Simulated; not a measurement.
# Amorphous HfO2: valence band and core levels, part 6 of 7

How wide do site differences make the core lines of amorphous HfO2? Spin–orbit coupling is left out of the bands throughout.

DFT, PBE, plane-wave PAW, scalar-relativistic; PAW set soft_1.

So far, gap on the k-mesh (eV): step 4 (dynamics at 1925 K) 2.84.

**7. Valence states**

The base run gives the projected DOS, from which the spectra are built.

The input, input.yaml:

```yaml
crystal:
  lattice:
    - [8.3517684792, 0.0, 0.0]
    - [0.0, 8.3517684792, 0.0]
    - [0.0, 0.0, 8.3517684792]
  atoms:
    - { symbol: Hf, position: [0.4966655139, 0.5018346637, 0.3948318169] }
    - { symbol: Hf, position: [0.4456326622, 0.9846847638, 0.4969572744] }
    - { symbol: Hf, position: [0.8797816025, 0.4767339416, 0.8270548365] }
    - { symbol: Hf, position: [0.7765679075, 0.9854713144, 0.8771577252] }
    - { symbol: Hf, position: [0.7556206964, 0.7395053073, 0.5641499206] }
    - { symbol: Hf, position: [0.3975958168, 0.8510013714, 0.1022879375] }
    - { symbol: Hf, position: [1.1309640119, 0.4668051, 0.5305845299] }
    - { symbol: Hf, position: [0.1779825881, 0.8091460219, 0.7850972808] }
    - { symbol: Hf, position: [0.186271718, 0.5116984571, 0.1220812463] }
    - { symbol: Hf, position: [0.4866100903, 0.4845780896, 0.8579069856] }
    - { symbol: Hf, position: [0.8561365674, 0.2993748463, 1.177951195] }
    - { symbol: Hf, position: [0.7510919421, 0.226498769, 0.5511859034] }
    - { symbol: Hf, position: [0.0408940557, 0.9436323778, 0.2600830246] }
    - { symbol: Hf, position: [0.1892927751, 0.1979094499, 0.82855831] }
    - { symbol: O, position: [0.2826383997, 0.4076861279, 0.348072418] }
    - { symbol: O, position: [0.7417223667, 1.2200696624, 0.7952146681] }
    - { symbol: O, position: [0.074056662, 0.608741346, 0.8870375876] }
    - { symbol: O, position: [0.7748582149, 0.7388352767, 0.8074808777] }
    - { symbol: O, position: [0.4268894103, 0.6095595923, 0.1770140324] }
    - { symbol: O, position: [0.1393831858, 0.7507132501, 0.1533608743] }
    - { symbol: O, position: [0.9122324203, 0.158674045, 0.3779904237] }
    - { symbol: O, position: [0.2125993446, 0.6869466356, 0.5772476815] }
    - { symbol: O, position: [0.6867978517, 0.9815823366, 0.6130673631] }
    - { symbol: O, position: [0.9000061246, 1.0520732456, 0.0904027705] }
    - { symbol: O, position: [1.0209410525, 0.3318460686, -0.0092696114] }
    - { symbol: O, position: [0.6062851319, 0.4981888393, 0.6372579677] }
    - { symbol: O, position: [0.3320779572, 0.3468873547, -0.0127087954] }
    - { symbol: O, position: [0.69982554, 0.4511740506, 0.9923223384] }
    - { symbol: O, position: [0.5422406153, 0.7501675507, 0.4426004228] }
    - { symbol: O, position: [0.3899701076, 0.7047508313, 0.8827611206] }
    - { symbol: O, position: [1.2526599705, 0.992035309, -0.0310459263] }
    - { symbol: O, position: [-0.0983723159, 0.5435800953, 0.5855152747] }
    - { symbol: O, position: [0.2971218709, 1.0184693006, 0.6702341413] }
    - { symbol: O, position: [0.5981492667, 0.9493119027, 0.0395412132] }
    - { symbol: O, position: [0.2964516309, -0.0237291571, 0.305889966] }
    - { symbol: O, position: [0.6982030927, 0.4003027138, 0.3309299667] }
    - { symbol: O, position: [-0.0890366342, 0.8231395046, 0.4049742666] }
    - { symbol: O, position: [0.0067376795, 0.458015176, 0.2760404786] }
    - { symbol: O, position: [0.3109901298, 1.3757572635, 0.6907110967] }
    - { symbol: O, position: [0.5257738469, 0.2026784242, 0.4677414449] }
    - { symbol: O, position: [1.0054599393, 0.979684431, 0.7852536114] }
    - { symbol: O, position: [1.0157899427, 0.2953952007, 0.6754310957] }
kpoints:
  mp_grid: { grid: [2, 2, 2] }
scf:
  occupations: { method: fermi_dirac, width: 0.03 }
  n_extra_bands: 29
hamiltonian:
  xc: pbe
  pseudopotentials: { kind: paw, paw: { folder: soft_1 } }
output:
  forces: true
  dos:
    projected:
      site_lists:
        Hf: [0, 1, 2, 3, 4, 5, 6, 7, 8, 9, 10, 11, 12, 13]
        O: [14, 15, 16, 17, 18, 19, 20, 21, 22, 23, 24, 25, 26, 27, 28, 29, 30, 31, 32, 33, 34, 35, 36, 37, 38, 39, 40, 41]
    de: 0.05
    e_range: [-30, 12]
    method: { smearing: { sigma: 0.15, scheme: gaussian } }
  write_density: true
  write_potential: true
  elf: true
  volumetric_format: npy
```

On the command line:

```bash
$ dft run input.yaml --threads 8 --pin off --max-ram 23552MiB --backend cpu --events-out ev --progress --plain --runs-dir out
```

Numbers of over 12 decimals in the logs are rounded to 6 here.

What it wrote:

```text
[...]
Crystal: 42 atoms, lattice volume = 582.553 Å³
Basis set: ecut = 420 eV, 11363 PW (Γ), exchange–correlation on 120×120×120 points (8 copies of the dense FFT grid, shifted against one another)
Bands: 295, of which v1, the nominal top of the filled ones, is band 266 counted from 1 (265 counted from 0)
Symmetry: 1 space group operations
[...]
k-points: 8
[...]
SCF iter   1: F=—  HF=-236077.186539 eV  |F-HF|=—  |Δ(HF+E_count)|=         —  Δρ=8.45e-2  dr2=4.01e1  ethr=3.10e-3  ⟨swp⟩=5.8  Hψ=7678  notcnv=0  defer=31
[...]
SCF iter  14: F=-236064.947868 eV  HF=-236064.947868 eV  |F-HF|=2.88e-8  |Δ(HF+E_count)|=   2.15e-7  Δρ=2.63e-6  dr2=4.80e-8  ethr=1.88e-11  ⟨swp⟩=19.6  Hψ=25972  notcnv=0
SCF 1 converged in 14 iterations: F = -236064.947868 eV  dr2 = 4.80e-8
[...]
SCF converged after 14 iterations
Free energy (F): -236064.947868 eV
[...]
Internal energy: -236064.947868 eV  (E = F + TS)
E sigma→0 (E₀):  -236064.947868 eV
Fermi energy:    11.757302 eV
[...]
--- Forces (eV/Å), atoms counted from 1 ---
  atom   1  Hf     0.01503750     0.01439758     0.00860669
  atom   2  Hf    -0.00401882    -0.00078692    -0.01436351
  atom   3  Hf    -0.00190747     0.01499985    -0.00392606
  atom   4  Hf    -0.00492462    -0.01225452     0.00835733
  atom   5  Hf     0.01641922    -0.01290339    -0.00242872
  atom   6  Hf    -0.00111238     0.00441162     0.00285592
  atom   7  Hf    -0.01565109     0.01132537    -0.00809352
  atom   8  Hf     0.01093465     0.00200632    -0.00242383
  atom   9  Hf     0.00110988    -0.00967617     0.01771281
  atom  10  Hf     0.01540967     0.00472328     0.00432336
  atom  11  Hf    -0.00558088     0.00321481    -0.00331681
  atom  12  Hf     0.00178283    -0.00710041    -0.00603581
  atom  13  Hf    -0.00236446    -0.00172100     0.00959118
  atom  14  Hf    -0.00615470    -0.00424487     0.00798677
  atom  15  O     -0.00430158    -0.00878686    -0.01394711
  atom  16  O     -0.00681697    -0.00035753     0.00925957
  atom  17  O     -0.00818546    -0.00296407    -0.00371741
  atom  18  O      0.00099282    -0.00025321     0.00580458
  atom  19  O      0.00378870    -0.00263912    -0.00267800
  atom  20  O     -0.00591832    -0.00301329     0.00807508
  atom  21  O     -0.00385017    -0.00460743    -0.00040362
  atom  22  O     -0.00063496    -0.00128610     0.00032861
  atom  23  O     -0.00736766    -0.00653670    -0.00255529
  atom  24  O     -0.00139088    -0.00393625    -0.00551270
  atom  25  O      0.00368666    -0.00079549     0.00593883
  atom  26  O      0.00172676    -0.00453034     0.00949724
  atom  27  O      0.00274675    -0.00402026     0.00141724
  atom  28  O     -0.00355801    -0.00072406    -0.02340770
  atom  29  O      0.00269811     0.00257725     0.00907200
  atom  30  O      0.00148109     0.00385595    -0.01126066
  atom  31  O      0.00103512     0.01117024    -0.00736917
  atom  32  O     -0.00103347     0.00094575     0.01026879
  atom  33  O     -0.00611345    -0.00345419     0.00429880
  atom  34  O      0.00211817     0.00001436    -0.00271599
  atom  35  O      0.00067773    -0.00252315     0.00437517
  atom  36  O     -0.00253766     0.00293576    -0.00261135
  atom  37  O      0.00325933     0.00785591    -0.00789470
  atom  38  O      0.00432882     0.00951192     0.00664700
  atom  39  O      0.00033817    -0.00443445    -0.00043333
  atom  40  O     -0.00206555     0.00735845     0.00219747
  atom  41  O      0.00420995    -0.00307218    -0.00767214
  atom  42  O      0.00172991     0.00524531    -0.00388406
  max |Σ_I F_I| component: 7.22e-5 eV/Å
--- Band table (eV; the first three rows and the last of 8) ---
  k-point 0: bands = [... 262 lower, 9.6023, 9.6333, 9.7111, 9.7501, 13.6876, 14.0438, 14.0694, 14.1870, ... 25 higher]
  k-point 1: bands = [... 262 lower, 9.5679, 9.6231, 9.6874, 9.7750, 13.9512, 13.9673, 14.0159, 14.1507, ... 25 higher]
  k-point 2: bands = [... 262 lower, 9.5657, 9.6416, 9.7178, 9.8010, 13.8366, 14.0408, 14.1775, 14.2208, ... 25 higher]
  k-point 7: bands = [... 262 lower, 9.5077, 9.5694, 9.6298, 9.6880, 13.8706, 14.0338, 14.0999, 14.2638, ... 25 higher]
```

Run time: 43 s. Hardware: 8 threads of Arm Neoverse V1, shared host; peak memory 5.5 GiB; 5.5 min of CPU time.

Numbers from this step:

| Quantity | Value |
| --- | --- |
| gap on the k-mesh | 3.887 eV |
| zero of energy | valence-band maximum |
| share of occupied states in no projected shell | 0.0033 of the occupied states in the window |

The DOS has structure finer than the step of the table below, so its rows give means over 1 eV, whole bins alone (the curve runs from -19.6 to 5.68 eV). Peaks (eV: height): total -16.0: 46.1, -10.4: 265, -1.2: 41.5; Hf 4f -10.4: 264; O 2p -1.1: 36.7; Hf 5d -16.1: 5.41, -3.7: 9.46, 5.4: 26.3; Hf 6s -17.3: 2.00, -4.4: 1.53, 4.8: 1.37.

* holds the states left over by the projection beside any projected weight of its own. Table of DOS by E, zero at the valence-band maximum; means over each step; values in states/eV/cell:

| E (eV) | total | Hf 4f | O 2p | Hf 5d | Hf 6s | Hf 6p* | O 2s |
| --- | --- | --- | --- | --- | --- | --- | --- |
| -19 | 0 | 0 | 0 | 0 | 0 | 0 | 0 |
| -18 | 0.844 | 0.00191 | 0.00388 | 0.0328 | 0.212 | 0.00997 | 0.581 |
| -17 | 17.0 | 0.0609 | 0.0758 | 1.59 | 1.78 | 0.376 | 13.1 |
| -16 | 35.7 | 0.201 | 0.103 | 3.98 | 0.837 | 0.951 | 29.5 |
| -15 | 2.48 | 0.0205 | 0.00486 | 0.194 | 0.0471 | 0.0884 | 2.12 |
| -14 | 0 | 0 | 0 | 0 | 0 | 0 | 0 |
| -13 | 0 | 0 | 0 | 0 | 0 | 0 | 0 |
| -12 | 0 | 0 | 0 | 0 | 0 | 0 | 0 |
| -11 | 76.9 | 76.4 | 0.353 | 0.0350 | 0.0154 | 0.00729 | 0.0598 |
| -10 | 119 | 118 | 0.577 | 0.0709 | 0.0325 | 0.0140 | 0.129 |
| -9 | 0 | 0 | 0 | 0 | 0 | 0 | 0 |
| -8 | 0 | 0 | 0 | 0 | 0 | 0 | 0 |
| -7 | 0 | 0 | 0 | 0 | 0 | 0 | 0 |
| -6 | 0 | 0 | 0 | 0 | 0 | 0 | 0 |
| -5 | 8.19 | 0.0468 | 5.65 | 1.74 | 0.595 | 0.0760 | 0.0793 |
| -4 | 32.7 | 0.150 | 23.1 | 7.68 | 1.08 | 0.436 | 0.259 |
| -3 | 37.0 | 0.196 | 28.0 | 7.08 | 0.733 | 0.611 | 0.315 |
| -2 | 35.8 | 0.220 | 29.8 | 4.34 | 0.463 | 0.661 | 0.351 |
| -1 | 38.6 | 0.215 | 34.5 | 2.73 | 0.212 | 0.645 | 0.261 |
| 0 | 15.8 | 0.0654 | 14.7 | 0.686 | 0.0451 | 0.199 | 0.0760 |
| 1 | 0 | 0 | 0 | 0 | 0 | 0 | 0 |
| 2 | 0 | 0 | 0 | 0 | 0 | 0 | 0 |
| 3 | 0 | 0 | 0 | 1.1e-4 | 8.5e-5 | 7.4e-6 | 0 |
| 4 | 8.42 | 0.00525 | 0.898 | 6.47 | 0.582 | 0.245 | 0.218 |
| 5 | 28.7 | 0.0143 | 3.24 | 22.5 | 1.31 | 0.986 | 0.650 |

Sums over each group's atoms; a table of it gives point samples, which can step over narrow peaks. The DOS of the group by E, zero at the valence-band maximum; values in states/eV:

```
E (eV)  Hf: Hf 4f  O: O 2p  Hf: Hf 5d  Hf: Hf 6s  O: O 2s
   -18          0   1.9e-4    0.00169     0.0171   0.0394
   -16      0.259    0.126       4.95      0.865     36.6
   -14          0        0          0          0        0
   -12          0        0          0          0        0
   -10       92.0    0.457     0.0643     0.0305    0.126
    -8          0        0          0          0        0
    -6          0        0          0          0        0
    -4      0.153     24.1       8.24       1.03    0.266
    -2      0.222     30.1       4.29      0.467    0.380
     0     0.0476     11.9      0.486     0.0309   0.0592
     2          0        0          0          0        0
     4    0.00456    0.766       5.54      0.555    0.209
```

This run's widths, added to any smearing of the DOS itself: Gaussian 0.6 eV, Lorentzian 0.05 eV plus 0.03 an eV of depth. Table of intensity by binding energy, zero at the valence-band maximum; values in % of the maximum within 13 eV:

```
binding energy (eV)  21.2 eV  40.8 eV  150 eV  1486.7 eV  9251.7 eV
                 -1     1.10     1.11   0.153     0.0667      0.128
                  0     40.7     41.8    3.66      0.261       1.10
                  1     98.9     99.5    8.57      0.696       3.85
                  2     92.3     89.2    7.56      0.879       5.83
                  3     96.0     87.5    7.11       1.15       8.71
                  4     82.9     72.9    5.81       1.17       9.29
                  5     21.2     19.0    1.75      0.520       2.92
                  6     1.54     1.52   0.511      0.409      0.591
                  7    0.649    0.803   0.719      0.666      0.766
                  8    0.377    0.748    1.40       1.36       1.44
                  9    0.250     1.47    4.60       4.56       4.65
                 10        -     16.8    65.0       64.9       65.0
                 11        -     11.2    43.4       43.4       43.4
                 12        -     1.23    3.60       3.53       3.74
                 13        -    0.816    1.36       1.23       1.60
                 14        -     1.22    1.01      0.724       1.56
                 15        -     5.43    2.51       1.03       5.34
                 16        -     25.2    10.2       3.39       23.8
                 17        -     13.7    5.59       1.89       14.1
                 18        -     2.56    1.15      0.451       2.86
                 19        -    0.742   0.380      0.189      0.806
```

Maxima picked by a test of local sharpness, so broad peaks and shoulders can be missing; peaks within 0.45 eV of a curve's cut are left out. Valence peaks, by row:

| photon energy (eV) | binding energy (eV) | height (% of the maximum within 13 eV) | main shell | its share (%) |
| --- | --- | --- | --- | --- |
| 21.2 | 3.044 | 96.1 | O 2p | 74.32 |
| 21.2 | 1.194 | 100 | O 2p | 88.96 |
| 40.8 | 16.14 | 25.98 | O 2s | 79.64 |
| 40.8 | 10.39 | 25.64 | Hf 4f | 90.02 |
| 40.8 | 2.794 | 87.88 | O 2p | 88.16 |
| 40.8 | 1.144 | 100 | O 2p | 94.9 |
| 150 | 16.14 | 10.46 | O 2s | 96.03 |
| 150 | 10.39 | 100 | Hf 4f | 99.7 |
| 1487 | 10.39 | 100 | Hf 4f | 99.95 |
| 9252 | 16.19 | 24.62 | O 2s | 79.91 |
| 9252 | 10.39 | 100 | Hf 4f | 99.59 |
| 9252 | 3.694 | 9.813 | Hf 5d | 80.2 |

Shapes are the site's partial DOS without matrix elements, which overweights lines from ligand s bands. Table of intensity by emission energy less the core level's binding energy, zero at the valence-band maximum; read off at these points; values in % of the unpolarised maximum:

```
emission energy less the core level's binding energy (eV)  Hf L-beta5     O K  O K, E along x  O K, E along y  O K, E along z
                                                    -19.0        15.4  0.0659          0.0652          0.0663          0.0663
                                                    -18.0        21.2   0.101          0.0975           0.103           0.102
                                                    -17.0        27.0   0.256           0.244           0.264           0.261
                                                    -16.0        29.1   0.326           0.312           0.311           0.355
                                                    -15.0        25.9   0.148           0.148           0.144           0.150
                                                    -14.0        21.0   0.139           0.138           0.138           0.139
                                                    -13.0        17.5   0.171           0.172           0.171           0.171
                                                    -12.0        16.0   0.256           0.259           0.256           0.254
                                                    -11.0        16.2    1.01            1.04            1.00           0.995
                                                    -10.0        17.9    1.63            1.69            1.62            1.60
                                                     -9.0        21.2   0.493           0.495           0.495           0.489
                                                     -8.0        27.2   0.597           0.595           0.602           0.593
                                                     -7.0        37.1   0.948           0.943           0.959           0.943
                                                     -6.0        53.0    2.02            2.00            2.05            2.01
                                                     -5.0        74.3    16.6            15.9            17.1            16.7
                                                     -4.0        93.7    64.7            64.6            67.0            62.6
                                                     -3.0        99.8    80.6            80.9            80.5            80.3
                                                     -2.0        90.7    86.2            86.7            86.0            85.8
                                                     -1.0        72.8    99.1            93.2             102             102
                                                     -0.5        62.9    90.9            98.1            86.6            88.0
                                                      0.0        53.3    41.7            45.5            36.1            43.4
                                                      1.0        37.2    2.29            2.36            2.21            2.31
```

Sums over each group's atoms; left-over states aren't shared out by site. Site centres, by row:

```csv
group,element,shell,occupied states,centre of occupied part (eV),centre up to the window's top (eV)
Hf,Hf,6s,6.055,-9.796,-5.912
Hf,Hf,5d,30.17,-5.546,0.1005
Hf,Hf,4f,195.9,-10.39,-10.39
O,O,2s,46.85,-15.85,-15.38
O,O,2p,136.9,-2.279,-2.017
```

ELF in the ac plane at fractional y = 0.976, with atoms of Hf and O within 0.2 Å of it. It is the smooth field of the valence electrons, not physical close to the nuclei.

Ten even steps from '0' (0.00) to '9' (0.85), each cell a mean:
```
00169659721589953664111
32148889720267427998312
87315886310022138999437
89621221000000038998369
48820123210000014775387
79721588752001332111389
98513899973015898620279
75215988962016988961036
21015899732216965972002
00003675358734887972000
00001222599962699840000
00000001799972256310000
00001332489961011000011
01004787446630000000110
45315988841100000000001
99735965873000000000015
99943977973000000000028
99942799841001100001126
68620244210035530025633
22200110111168862038984
30013441111389995038998
40037986211597796127998
10169889511698894113675
```
Columns run along a (8.4 Å), rows up along c (8.4 Å). Atoms in or near the plane, at fractional coordinates: Hf at (0.45, 0.50), Hf at (0.78, 0.88), O at (0.69, 0.61), O at (0.25, 0.97), O at (0.30, 0.31), O at (0.01, 0.79).

Valence density in the ac plane at fractional y = 0.976, with atoms of Hf and O within 0.2 Å of it. It is the smooth field of the valence electrons, not physical close to the nuclei.

Ten steps, logarithmic in the rise over the least value, from '0' (0 e/Å³) to '9' (48 e/Å³), each cell a mean:
```
00013554100012322332100
00012443100001114785200
21001221000000025997312
43100000000000014886224
64210000000000002442135
54200122100000001110124
22101244210000122100012
00001244310001244310000
00000233211101355410000
00000012245421355310000
00000001378731122100000
00000001489841000000000
00000001367630000000000
00000122223210000000000
22101244311000000000001
66421355410000000000013
88621355310000000000014
78521122210000000000014
44310011100000000000112
11100000000011100001221
00000011111123320001221
00001221110135531001221
00012443100135531111110
```
Columns run along a (8.4 Å), rows up along c (8.4 Å). Atoms in or near the plane, at fractional coordinates: Hf at (0.45, 0.50), Hf at (0.78, 0.88), O at (0.69, 0.61), O at (0.25, 0.97), O at (0.30, 0.31), O at (0.01, 0.79).

Electrostatic potential energy in the ac plane at fractional y = 0.976, with atoms of Hf and O within 0.2 Å of it. With pseudopotentials it is smooth inside the atoms' cores, unlike the true potential.

Ten even steps from '0' (-26 eV) to '9' (16 eV), each cell a mean:
```
99994002899986564213689
99996115999999851111479
78998779999999841331378
13888899999999851121462
00688899999999874113650
02788877999999987667871
58998611599999977888997
99999600488889611599999
99999833565678300289999
99999987521257400499999
99999986212126765899999
99999986124216899999999
98899987311136899999999
77789976632367899999998
33478611476778999999986
00147300288889999999862
12037400389999999999851
11147855788899999999861
11368998777899999999874
65678988767899999999877
88899987666873379998558
99999767777840039988779
99996104888940047767899
```
Columns run along a (8.4 Å; values clipped at the 3rd and 97th percentile), rows up along c (8.4 Å). Atoms in or near the plane, at fractional coordinates: Hf at (0.45, 0.50), Hf at (0.78, 0.88), O at (0.69, 0.61), O at (0.25, 0.97), O at (0.30, 0.31), O at (0.01, 0.79).

The spectra weight each projected shell by its atomic cross section (Dirac–Hartree–Slater) and angular factor, for linear light with the analyser at 10° from the polarisation. Broadening, on top of any smearing of the DOS itself: a Gaussian of 0.6 eV and a Lorentzian of 0.05 eV plus 0.03 times the binding energy (full widths), Fermi edge at 300 K. Curves are cut 10 eV under the photon energy, above any shell that the free atom's threshold puts out of reach, or at the lower edge of the window: 9.2 eV at 21.2 eV, 19.6 eV at 40.8 eV, 19.6 eV at 150 eV, 19.6 eV at 1486.7 eV and 19.6 eV at 9251.7 eV. A star in tables and legends marks shells that hold the states left over by the projection (0.3 % of the filled ones), a stand-in for orbitals that the files don't project on. Dipole terms alone, which is rough above 3 keV; no background, satellites or final-state effects.

How the area divides among the shells (%):

```
shell  21.2 eV  40.8 eV  150 eV  1486.7 eV  9251.7 eV
Hf 6s      0.0      0.0     0.0        0.1        3.9
Hf 5d     19.2      9.4     0.3        2.2       14.3
Hf 4f      0.0      5.9    70.5       93.1       61.6
 O 2s      0.0      8.4    11.2        4.1       19.3
 O 2p     80.6     76.2    18.0        0.4        0.2
```

The largest force component on a free atom is 0.023 eV/Å, so the atoms are at rest for these settings too.

[end of part 6 of 7]

[Logs are printed without paths, hosts, clocks, repeated set-up lines and the standing remarks that a program may print on its own settings, such as how far it seeks lower states.]

[Hosts, paths, dates, database ids (printed as entryN), source tags and the programs' standing remarks are cut or masked in the printed files.]

[Maps of the electrostatic potential energy from the program leave out the sawtooth potential of an applied field or a dipole correction, so their vacuum need not be flat; work functions include it.]
